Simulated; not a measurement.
Computed results, one entry a study. Some values are withheld and marked by numbers in brackets.

```cif
data_sr
_symmetry_space_group_name_H-M 'P 1'
_symmetry_Int_Tables_number 1
_cell_length_a 4.2992
_cell_length_b 4.2992
_cell_length_c 36.2400
_cell_angle_alpha 90.000
_cell_angle_beta 90.000
_cell_angle_gamma 90.000
_cell_volume 669.83
loop_
_atom_site_label
_atom_site_type_symbol
_atom_site_fract_x
_atom_site_fract_y
_atom_site_fract_z
_atom_site_occupancy
Sr1 Sr 0.00000 0.00000 0.24834 1
Sr2 Sr 0.50000 0.50000 0.33223 1
Sr3 Sr 0.00000 0.00000 0.41611 1
Sr4 Sr 0.50000 0.50000 0.50000 1
Sr5 Sr 0.00000 0.00000 0.58389 1
Sr6 Sr 0.50000 0.50000 0.66777 1
Sr7 Sr 0.00000 0.00000 0.75166 1
_calc_subject 'How Sr(100) screens a field'
_calc_method 'plane-wave DFT, r2SCAN, built-in PAW (and 1 further level or step)'
_calc_program 'unnamed code'
_calc_settings_of_one_run 'cutoff 500 eV, 12×12×1 k-mesh, smearing width 0.1 eV, metal Sr, face 100, 7 layers'
_calc_cost '8 runs, 4.9 min in all on 4 threads of Intel Xeon 6975P-C (Granite Rapids), shared host (the runs of this entry)'
_calc_notes 'The program’s warnings: xc potential rough in thin density. The atoms are held at bulk positions with the tabulated experimental lattice constant.'
_calc_work_function '2.56 eV'
_calc_image_plane_upper_face '[1]'
_calc_induced_electrons_on_the_upper_face_over_eps_0e '-0.999'
_calc_equivalent_conductor_thickness_p_eps_0ae '23.7 Å'
_calc_inner_field_over_outer_field '0.00203'
```

Q: Give the missing entries.

[1] image plane, upper face (Sr(100)): 2.67 Å. The induced charge has its centre 2.67 Å outside the outermost atoms; this is the plane from which a capacitor's gap or an image potential counts.

[Logs are printed without paths, hosts, clocks, repeated set-up lines and the standing remarks that a program may print on its own settings, such as how far it seeks lower states.]

[Hosts, paths, dates, database ids (printed as entryN), source tags and the programs' standing remarks are cut or masked in the printed files.]

[Maps of the electrostatic potential energy from the program leave out the sawtooth potential of an applied field or a dipole correction, so their vacuum need not be flat; planar profiles and work functions include it.]
